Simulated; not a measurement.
# How the conductance of RuAl/SiC/TiC changes with thickness, part 2 of 5

Wanted: T(E), the conductance and its decay constant for RuAl/SiC/TiC. The lower electrode is RuAl B2(001), the upper one TiC rock salt(001); the barrier is SiC zinc blende(001) (C and C faces). In the first transport cell, after relaxation, the nearest pair of electrode and barrier is Ru–C at 2.30 Å, at a slant, at the lower face and Ti–C at 2.37 Å, at a slant, at the upper one. All share a net of side 3.0 Å, which strains the lower electrode by +0.0 %, the upper one by -2.0 % and the barrier by -3.1 %, against typed lattice constants near PBE's. The first steps treat the bulk electrodes alone.

PBE DFT, plane waves, PAW files (the session's first sound run).

So far: Set-up; The strained electrode, 2 atoms, electrode RuAl B2(001).

The structure was built from a prototype and need not be the compound's stable phase.

## (3) The strained electrode, 4 atoms, electrode TiC rock salt(001)

System of this step: TiC. Symmetry: I4/mmm, No. 139, tetragonal system. Conventional cell: a = 3.000 Å, b = 3.000 Å, c = 4.391 Å, α = 90.00°, β = 90.00°, γ = 90.00°. Nearest to C lie 6 Ti at 2.12 to 2.20 Å. Nearest to Ti lie 6 C at 2.12 to 2.20 Å. Farther neighbours are not listed.

The electrode is held to the junction's net and relaxed along the normal; its spacing is used for the ideal lead layers.

input.yaml reads:

```yaml
crystal:
  lattice:
    - [3.0, 0.0, 0.0]
    - [0.0, 3.0, 0.0]
    - [0.0, 0.0, 4.391151519]
  atoms:
    - { symbol: C, position: [0.0, 0.0, 0.0] }
    - { symbol: Ti, position: [0.5, 0.5, 0.0] }
    - { symbol: C, position: [0.5, 0.5, 0.5] }
    - { symbol: Ti, position: [0.0, 0.0, 0.5] }
kpoints:
  mp_grid: { grid: [12, 12, 7] }
scf:
  occupations: { method: fermi_dirac, width: 0.1 }
  max_iter: 150
hamiltonian:
  xc: pbe
relax:
  f_tol: 0.01
  max_steps: 40
  cell: { fix: [a, b, angles] }
```

On the command line:

```bash
> dft run input.yaml --threads 4 --pin off --max-ram 10240MiB --backend cpu --events-out ev --progress --plain --runs-dir out
```

Numbers of over 12 decimals in the logs are rounded to 6 here.

What it wrote:

```text
[...]
Crystal: 4 atoms, lattice volume = 39.520 Å³
Basis set: ecut = 420 eV, 767 PW (Γ), exchange–correlation on 48×48×60 points (8 copies of the dense FFT grid, shifted against one another)
Bands: 20, of which v1, the nominal top of the filled ones, is band 16 counted from 1 (15 counted from 0)
Symmetry: 32 space group operations
[...]
k-points: 112 of 1008
[...]
SCF iter   1: F=—  HF=-5504.487162 eV  |F-HF|=—  |Δ(HF+E_count)|=         —  Δρ=3.90e-3  dr2=4.61e-3  ethr=1.77e-3  ⟨swp⟩=4.6  Hψ=8551  notcnv=0
[...]
SCF iter   6: F=-5504.486298 eV  HF=-5504.486298 eV  |F-HF|=7.84e-10  |Δ(HF+E_count)|=   2.93e-8  Δρ=2.15e-6  dr2=6.53e-10  ethr=1.46e-10  ⟨swp⟩=2.0  Hψ=6955  notcnv=0
SCF 1 converged in 6 iterations: F = -5504.486298 eV  dr2 = 6.53e-10
[...]
relax step   1: F+E_penalty+E_count = -5504.48629839 eV  Δ(F+E_penalty+E_count) = +0.000e0 eV  max|allowed force component| = 1.388e-29 eV/Å  Δτ_max = 0.0000 Å  P = +8.242 GPa  Ω = 39.520 Å³  fix = [a, b, alpha, beta, gamma]  reactions: a +13.126, b +13.126 GPa  (6 SCF iters, dr2 threshold 1.00e-7 eV, accepted)
Crystal: 4 atoms, lattice volume = 39.443 Å³
[...]
SCF iter   6: F=-5504.486944 eV  HF=-5504.486944 eV  |F-HF|=2.55e-11  |Δ(HF+E_count)|=  6.51e-10  Δρ=4.26e-7  dr2=3.56e-11  ethr=1.27e-11  ⟨swp⟩=1.1  Hψ=6060  notcnv=0
SCF 2 converged in 6 iterations: F = -5504.486944 eV  dr2 = 3.56e-11
relax step   2: F+E_penalty+E_count = -5504.48694370 eV  Δ(F+E_penalty+E_count) = -6.453e-4 eV  max|allowed force component| = 7.186e-30 eV/Å  Δτ_max = 0.0000 Å  P = +8.737 GPa  Ω = 39.443 Å³  energy of the carried Pulay correction = +1.339e-4 eV  fix = [a, b, alpha, beta, gamma]  reactions: a +13.394, b +13.394 GPa  (6 SCF iters, dr2 threshold 4.00e-7 eV, accepted)
Crystal: 4 atoms, lattice volume = 39.395 Å³
[...]
SCF iter   6: F=-5504.487110 eV  HF=-5504.487110 eV  |F-HF|=9.09e-12  |Δ(HF+E_count)|=  2.53e-10  Δρ=2.62e-7  dr2=1.34e-11  ethr=4.77e-12  ⟨swp⟩=1.0  Hψ=6015  notcnv=0
SCF 3 converged in 6 iterations: F = -5504.487110 eV  dr2 = 1.34e-11
relax step   3: F+E_penalty+E_count = -5504.48710956 eV  Δ(F+E_penalty+E_count) = -1.659e-4 eV  max|allowed force component| = 5.226e-30 eV/Å  Δτ_max = 0.0000 Å  P = +9.043 GPa  Ω = 39.395 Å³  energy of the carried Pulay correction = +2.156e-4 eV  fix = [a, b, alpha, beta, gamma]  reactions: a +13.559, b +13.559 GPa  (6 SCF iters, dr2 threshold 4.00e-7 eV, accepted)
[...]
SCF iter   6: F=-5504.486879 eV  HF=-5504.486879 eV  |F-HF|=9.09e-13  |Δ(HF+E_count)|=  5.46e-12  Δρ=7.11e-8  dr2=7.72e-13  ethr=1.00e-12  ⟨swp⟩=2.0  Hψ=6379  notcnv=0
SCF 4 converged in 6 iterations: F = -5504.486879 eV  dr2 = 7.72e-13
relax step   4: F+E_penalty+E_count = -5504.48687909 eV  Δ(F+E_penalty+E_count) = +2.305e-4 eV  max|allowed force component| = 8.579e-30 eV/Å  Δτ_max = 0.0000 Å  P = +9.037 GPa  Ω = 39.395 Å³  fix = [a, b, alpha, beta, gamma]  reactions: a +13.555, b +13.555 GPa  stress off target by 2.01e-4 GPa on what of the cell is left free  SCF on the basis re-selected at this cell (its energy is not comparable with the rows above)  (6 SCF iters)
basis re-selected at this cell: Δ(F+E_penalty+E_count) = +2.305e-4 eV, ΔP = -0.006 GPa vs the last step (what re-selecting the basis moved, of the pressure what is left beyond the Pulay correction that the steps carried, after the strain that the cell walked since its last selection, with what the two solves' SCF thresholds leave and, on support functions, any second-order correction that the steps lacked; it is no m [...]
SCF converged after 6 iterations
Free energy (F): -5504.486879 eV
[...]
Internal energy: -5504.469117 eV  (E = F + TS)
E sigma→0 (E₀):  -5504.477998 eV
Entropy (-TS):   -0.017762 eV (-4.440 meV/atom)
Fermi energy:    15.246202 eV
[...]
--- Stress (GPa, compression-positive) ---
       13.555447       0.000000       0.000000
        0.000000      13.555447       0.000000
        0.000000       0.000000       0.000201
  P = ⅓ Tr σ = 9.0370 GPa (90.370 kbar)
--- Relaxed structure (3 steps of the walk, 3 accepted, 1 SCFs on fresh bases) ---
[...]
cell:  # Å, volume = 39.3951 Å³
    - [3.0, 0, 0.0]
    - [0, 3.0, 0.0]
    - [0.0, 0.0, 4.377239]
  atoms:
    - { symbol: C, position: [0, 0, 0.0] }
    - { symbol: Ti, position: [0.5, 0.5, 0.0] }
    - { symbol: C, position: [0.5, 0.5, 0.5] }
    - { symbol: Ti, position: [0, 0, 0.5] }
```

It took 5 s on 4 threads of Arm Neoverse V1, shared host; peak memory 0.4 GiB.

Relaxation path:

```
step  energy less that of the first step (eV)  largest force component (eV/Å)  pressure (GPa)  volume (Å³)
   1                                   0.0000                          0.0000            8.24        39.52
   2                                  -0.0006                          0.0000            8.74        39.44
   3                                  -0.0008                          0.0000            9.04        39.40
  4*                                  -0.0006                          0.0000            9.04        39.40
```

Relaxation steps marked * repeat the geometry before them on a plane-wave basis chosen anew for their cell, so energy and pressure can jump there.

Forces are held to the 32 operations that the run works with; a distortion that breaks them can't arise in this run.

```
conventional cell, symmetrised  before  after  change
                         a (Å)   3.000  3.000  +0.0 %
                         b (Å)   3.000  3.000  +0.0 %
                         c (Å)   4.391  4.377  -0.3 %
              volume (Å³/atom)    9.88   9.85  -0.3 %
```

Final coordinates:

```xyz
4
Lattice="3.0000 0.0000 0.0000 0.0000 3.0000 0.0000 0.0000 0.0000 4.3772" Properties=species:S:1:pos:R:3 pbc="T T T"
C     0.0000    0.0000    0.0000
Ti    1.5000    1.5000    0.0000
C     1.5000    1.5000    2.1886
Ti    0.0000    0.0000    2.1886
```

Numbers from this step:

```yaml
free_energy: -5504.4869 eV
fermi_energy: 15.25 eV
pressure: 9.037 GPa
```

## (4) Relaxing the interfaces

System of this step: RuAl/SiC/TiC. The cell holds 21 atoms: 2 Al, 2 Ru, 9 C, 4 Si and 4 Ti. Cell: a = 3.000 Å, b = 3.000 Å, c = 39.025 Å, α = 90.0°, β = 90.0°, γ = 90.0°. Vacuum lies along c.

The starting distances are typed guesses, too rough for a quantity that is exponential in distance. A short slab in vacuum serves: only the barrier and the layers next to it are taken over, and later cells can add or drop layers in the barrier's middle. The dipole correction removes the field that unlike faces would set up across the vacuum.

input.yaml reads:

```yaml
crystal:
  lattice:
    - [3.0, 0.0, 0.0]
    - [0.0, 3.0, 0.0]
    - [0.0, 0.0, 39.0253229768]
  atoms:
    - { symbol: Al, position: [0.5, 0.5, 0.2049951004] }
    - { symbol: Ru, position: [0.0, 0.0, 0.2434316817] }
    - { symbol: Al, position: [0.5, 0.5, 0.281868263] }
    - { symbol: Ru, position: [0.0, 0.0, 0.3203048443] }
    - { symbol: C, position: [0.5, 0.5, 0.3484916706] }
    - { symbol: Si, position: [0.5, 0.0, 0.3771663309] }
    - { symbol: C, position: [0.0, 0.0, 0.4058409912] }
    - { symbol: Si, position: [0.0, 0.5, 0.4345156515] }
    - { symbol: C, position: [0.5, 0.5, 0.4631903118] }
    - { symbol: Si, position: [0.5, 0.0, 0.4918649721] }
    - { symbol: C, position: [0.0, 0.0, 0.5205396324] }
    - { symbol: Si, position: [0.0, 0.5, 0.5492142928] }
    - { symbol: C, position: [0.5, 0.5, 0.5778889531] }
    - { symbol: C, position: [0.0, 0.5, 0.6262240472] }
    - { symbol: Ti, position: [0.5, 0.0, 0.6262240472] }
    - { symbol: C, position: [0.5, 0.0, 0.6824843314] }
    - { symbol: Ti, position: [0.0, 0.5, 0.6824843314] }
    - { symbol: C, position: [0.0, 0.5, 0.7387446155] }
    - { symbol: Ti, position: [0.5, 0.0, 0.7387446155] }
    - { symbol: C, position: [0.5, 0.0, 0.7950048996] }
    - { symbol: Ti, position: [0.0, 0.5, 0.7950048996] }
kpoints:
  mp_grid: { grid: [8, 8, 1] }
scf:
  occupations: { method: fermi_dirac, width: 0.1 }
  max_iter: 150
hamiltonian:
  xc: pbe
efield:
  axis: 3
  dipole_correction: true
relax:
  f_tol: 0.04
  max_steps: 60
output:
  forces: true
```

What it wrote:

```text
[...]
Crystal: 21 atoms, lattice volume = 351.228 Å³
Basis set: ecut = 420 eV, 6707 PW (Γ), exchange–correlation on 48×48×540 points (8 copies of the dense FFT grid, shifted against one another)
Bands: 90, of which v1, the nominal top of the filled ones, is band 69 counted from 1 (68 counted from 0)
Symmetry: 4 space group operations
[...]
k-points: 25 of 64
[...]
SCF iter   1: F=—  HF=-27635.541037 eV  |F-HF|=—  |Δ(HF+E_count)|=         —  Δρ=1.05e-2  dr2=8.22e0  ethr=1.77e-3  p=-0.047 e·Å  D=-2.43e-2 V/Å  ΔV_dip=0.95 eV  dr2_dipole=8.19e0  V_vac-E_F(+/−)=4.26/3.29 eV  ⟨swp⟩=10.4  Hψ=11692  notcnv=0  defer=23
efield: sawtooth ramp at fractional position 0.9500 (placed from the atoms, in the widest stretch of the axis that holds none; the zero of the levels goes with the place), width 0.1000; the density the first Hamiltonian is built on has a dipole p = -0.047 e·Å; the dipole correction subtracts the counter field D = -2.43e-2 V/Å, which shifts the + side's vacuum level by +0.95 eV against the − side's; the planar-averaged density in the ramp window peaks in size at 8.4e-5 e/Å³
[...]
SCF iter   2: F=—  HF=-27635.397808 eV  |F-HF|=—  |Δ(HF+E_count)|=   1.43e-1  Δρ=5.58e-3  dr2=2.80e-1  ethr=1.77e-3  p=-0.025 e·Å  D=-1.30e-2 V/Å  ΔV_dip=0.51 eV  dr2_dipole=4.53e-4  V_vac-E_F(+/−)=3.90/3.39 eV  ⟨swp⟩=2.9  Hψ=3549  notcnv=0  defer=109
[...]
SCF iter   7: F=-27635.354447 eV  HF=-27635.354461 eV  |F-HF|=1.44e-5  |Δ(HF+E_count)|=   6.36e-6  Δρ=3.91e-5  dr2=1.77e-5  ethr=2.90e-8  p=-0.029 e·Å  D=-1.49e-2 V/Å  ΔV_dip=0.58 eV  dr2_dipole=8.71e-7  V_vac-E_F(+/−)=3.92/3.33 eV  ⟨swp⟩=3.4  Hψ=8479  notcnv=0
WARN: efield: at this solve's end the planar-averaged density reaches 1.05e-5 e/Å³ inside the ramp window [0.9244, 0.0756] (bound 1e-5 e/Å³), and -8.90e-7 e/Å³ on another of its planes; the window's nearer edge stands 5.05 Å from this solve's nearest atom along the axis. Its work functions, free energy, forces, stress, dipole, levels and responses can be off, and this figure does not tell by how much. A short vacuum, a low `basis.ecutwfc` or `basis.ecutrho_ratio` and negative occupations (`scf.occupations.method`) can put density there. See the manual's quickstart, § The vacuum guard
SCF 1 converged in 7 iterations: F = -27635.354447 eV  dr2 = 1.77e-5
[...]
relax step   1: F+E_penalty+E_count = -27635.35444702 eV  Δ(F+E_penalty+E_count) = +0.000e0 eV  max|allowed force component| = 1.478e0 eV/Å  Δτ_max = 0.0000 Å  (7 SCF iters, dr2 threshold 4.00e-5 eV, accepted)
[...]
SCF iter   1: F=—  HF=-27635.971420 eV  |F-HF|=—  |Δ(HF+E_count)|=         —  Δρ=1.31e-2  dr2=1.01e1  ethr=3.10e-3  p=-0.029 e·Å  D=-1.49e-2 V/Å  ΔV_dip=0.58 eV  dr2_dipole=5.48e0  V_vac-E_F(+/−)=3.87/3.29 eV  ⟨swp⟩=3.9  Hψ=5540  notcnv=0  defer=51
efield: sawtooth ramp at fractional position 0.9500 (handed on by an earlier solve), width 0.1000; the density the first Hamiltonian is built on has a dipole p = -0.029 e·Å; the dipole correction subtracts the counter field D = -1.49e-2 V/Å, which shifts the + side's vacuum level by +0.58 eV against the − side's; the planar-averaged density in the ramp window peaks in size at 8.1e-6 e/Å³
[...]
SCF iter   2: F=—  HF=-27635.894635 eV  |F-HF|=—  |Δ(HF+E_count)|=   7.68e-2  Δρ=8.60e-3  dr2=2.47e0  ethr=3.10e-3  p=-0.065 e·Å  D=-3.35e-2 V/Å  ΔV_dip=1.31 eV  dr2_dipole=7.26e-1  V_vac-E_F(+/−)=4.29/2.99 eV  ⟨swp⟩=2.9  Hψ=3149  notcnv=0  defer=93
[...]
SCF iter   7: F=-27635.808566 eV  HF=-27635.808574 eV  |F-HF|=8.79e-6  |Δ(HF+E_count)|=   7.00e-6  Δρ=3.61e-5  dr2=1.10e-5  ethr=7.25e-8  p=-0.069 e·Å  D=-3.54e-2 V/Å  ΔV_dip=1.38 eV  dr2_dipole=2.34e-7  V_vac-E_F(+/−)=4.36/2.98 eV  ⟨swp⟩=3.5  Hψ=7998  notcnv=0
SCF 2 converged in 7 iterations: F = -27635.808566 eV  dr2 = 1.10e-5
relax step   2: F+E_penalty+E_count = -27635.80856564 eV  Δ(F+E_penalty+E_count) = -4.541e-1 eV  max|allowed force component| = 1.110e0 eV/Å  Δτ_max = 0.1336 Å  (7 SCF iters, dr2 threshold 1.00e-4 eV, accepted)
[...]
SCF iter   5: F=-27635.897118 eV  HF=-27635.897138 eV  |F-HF|=2.01e-5  |Δ(HF+E_count)|=   2.74e-5  Δρ=6.80e-5  dr2=3.03e-5  ethr=5.58e-8  p=-0.068 e·Å  D=-3.51e-2 V/Å  ΔV_dip=1.37 eV  dr2_dipole=1.73e-6  V_vac-E_F(+/−)=4.37/3.00 eV  ⟨swp⟩=3.9  Hψ=9617  notcnv=0
SCF 3 converged in 5 iterations: F = -27635.897118 eV  dr2 = 3.03e-5
relax step   3: F+E_penalty+E_count = -27635.89711794 eV  Δ(F+E_penalty+E_count) = -8.855e-2 eV  max|allowed force component| = 5.561e-1 eV/Å  Δτ_max = 0.0622 Å  (5 SCF iters, dr2 threshold 7.70e-5 eV, accepted)
[...]
relax step   4: F+E_penalty+E_count = -27635.90524972 eV  Δ(F+E_penalty+E_count) = -8.132e-3 eV  max|allowed force component| = 3.845e-1 eV/Å  Δτ_max = 0.0542 Å  (5 SCF iters, dr2 threshold 7.77e-5 eV, accepted)
[...]
relax step   5: F+E_penalty+E_count = -27635.91599928 eV  Δ(F+E_penalty+E_count) = -1.075e-2 eV  max|allowed force component| = 5.367e-2 eV/Å  Δτ_max = 0.0343 Å  (5 SCF iters, dr2 threshold 3.71e-5 eV, accepted)
SCF iter   1: F=—  HF=-27635.916664 eV  |F-HF|=—  |Δ(HF+E_count)|=         —  Δρ=4.77e-4  dr2=1.44e-3  ethr=1.13e-5  p=-0.067 e·Å  D=-3.44e-2 V/Å  ΔV_dip=1.34 eV  dr2_dipole=5.99e-4  V_vac-E_F(+/−)=4.39/3.05 eV  ⟨swp⟩=2.0  Hψ=3681  notcnv=0  defer=123
[...]
SCF iter   6: F=-27635.916417 eV  HF=-27635.916417 eV  |F-HF|=1.01e-8  |Δ(HF+E_count)|=   1.35e-7  Δρ=3.08e-6  dr2=5.01e-8  ethr=7.25e-11  p=-0.067 e·Å  D=-3.47e-2 V/Å  ΔV_dip=1.35 eV  dr2_dipole=3.76e-10  V_vac-E_F(+/−)=4.39/3.04 eV  ⟨swp⟩=5.0  Hψ=7881  notcnv=0
SCF 6 converged in 6 iterations: F = -27635.916417 eV  dr2 = 5.01e-8
relax step   6: F+E_penalty+E_count = -27635.91641748 eV  Δ(F+E_penalty+E_count) = -4.182e-4 eV  max|allowed force component| = 7.738e-3 eV/Å  Δτ_max = 0.0046 Å  (6 SCF iters, accepted)
SCF converged after 6 iterations
Free energy (F): -27635.916417 eV
[...]
Internal energy: -27635.733145 eV  (E = F + TS)
E sigma→0 (E₀):  -27635.824781 eV
Entropy (-TS):   -0.183272 eV (-8.727 meV/atom)
Fermi energy:    7.249313 eV
Dipole field:    D = -0.034730 V/Å  (p = -0.067411 e·Å, saw-weighted, corrected)
Work function:   Φ+ = 4.3919 eV   Φ− = 3.0364 eV
Levels:          The Fermi level and band energies are counted from a zero that moves with the ramp; work functions are not
[...]
--- Forces (eV/Å), atoms counted from 1 ---
  atom   1  Al     0.00000000     0.00000000     0.00314788
  atom   2  Ru     0.00000000     0.00000000    -0.00028423
  atom   3  Al     0.00000000     0.00000000     0.00332138
  atom   4  Ru     0.00000000     0.00000000    -0.00051941
  atom   5  C      0.00000000     0.00000000    -0.00112614
  atom   6  Si     0.00000000     0.00000000    -0.00566073
  atom   7  C      0.00000000     0.00000000     0.00005845
  atom   8  Si     0.00000000     0.00000000     0.00165985
  atom   9  C      0.00000000     0.00000000    -0.00370550
  atom  10  Si     0.00000000     0.00000000     0.00416001
  atom  11  C      0.00000000     0.00000000    -0.00395748
  atom  12  Si     0.00000000     0.00000000    -0.00253879
  atom  13  C      0.00000000     0.00000000     0.00417906
  atom  14  C      0.00000000     0.00000000     0.00521895
  atom  15  Ti     0.00000000     0.00000000    -0.00774020
  atom  16  C      0.00000000     0.00000000     0.00061343
  atom  17  Ti     0.00000000     0.00000000     0.00332030
  atom  18  C      0.00000000     0.00000000    -0.00180343
  atom  19  Ti     0.00000000     0.00000000    -0.00026591
  atom  20  C      0.00000000     0.00000000     0.00006782
  atom  21  Ti     0.00000000     0.00000000     0.00180960
  max |Σ_I F_I| component: 4.51e-5 eV/Å
--- Relaxed structure (6 steps of the walk, 6 accepted, 0 SCFs on fresh bases) ---
  F+E_penalty+E_count = -27635.91641748 eV   max|allowed force component| = 7.738e-3 eV/Å
  atoms:
    - { symbol: Al, position: [0.5, 0.5, 0.206953] }
    - { symbol: Ru, position: [0.0, 0.0, 0.239899] }
    - { symbol: Al, position: [0.5, 0.5, 0.278300] }
    - { symbol: Ru, position: [0.0, 0.0, 0.323397] }
    - { symbol: C, position: [0.5, 0.5, 0.346368] }
    - { symbol: Si, position: [0.5, 0.0, 0.378502] }
    - { symbol: C, position: [0.0, 0.0, 0.407345] }
    - { symbol: Si, position: [0.0, 0.5, 0.436534] }
    - { symbol: C, position: [0.5, 0.5, 0.464619] }
    - { symbol: Si, position: [0.5, 0.0, 0.493743] }
    - { symbol: C, position: [0.0, 0.0, 0.521890] }
    - { symbol: Si, position: [0.0, 0.5, 0.551680] }
    - { symbol: C, position: [0.5, 0.5, 0.578613] }
    - { symbol: C, position: [0.0, 0.5, 0.626152] }
    - { symbol: Ti, position: [0.5, 0.0, 0.625541] }
    - { symbol: C, position: [0.5, 0.0, 0.681612] }
    - { symbol: Ti, position: [0.0, 0.5, 0.681824] }
    - { symbol: C, position: [0.0, 0.5, 0.737751] }
    - { symbol: Ti, position: [0.5, 0.0, 0.736899] }
    - { symbol: C, position: [0.5, 0.0, 0.794936] }
    - { symbol: Ti, position: [0.0, 0.5, 0.791671] }
```

Wall time 1.8 min (4 threads); peak memory 1.3 GiB; 6.8 min of CPU time.

Step by step:

```
step  energy less that of the first step (eV)  largest force component (eV/Å)
   1                                   0.0000                          1.4777
   2                                  -0.4541                          1.1098
   3                                  -0.5427                          0.5561
   4                                  -0.5508                          0.3845
   5                                  -0.5616                          0.0537
   6                                  -0.5620                          0.0077
```

Forces are held to the 4 operations that the run works with; a distortion that breaks them can't arise in this run.

The atoms that moved most (Å):

```
atom     dx     dy      dz  length
 Al3  0.000  0.000  -0.139   0.139
 Ru2  0.000  0.000  -0.138   0.138
Ti21  0.000  0.000  -0.130   0.130
 Ru4  0.000  0.000   0.121   0.121
Si12  0.000  0.000   0.096   0.096
  C5  0.000  0.000  -0.083   0.083
 Si8  0.000  0.000   0.079   0.079
 Al1  0.000  0.000   0.076   0.076
```

Numbers from this step:

| Quantity | Value |
| --- | --- |
| free energy | -27635.9164 eV |
| Fermi energy | 7.249 eV |

The largest force component on a free atom ends at 0.0077 eV/Å. At one or more of this run's solves the program warned of density in the dipole ramp over its bound, where dipole, forces and levels can be off.

[end of part 2 of 5]

[Logs are printed without paths, hosts, clocks, repeated set-up lines and the standing remarks that a program may print on its own settings, such as how far it seeks lower states.]

[Hosts, paths, dates, database ids (printed as entryN), source tags and the programs' standing remarks are cut or masked in the printed files.]
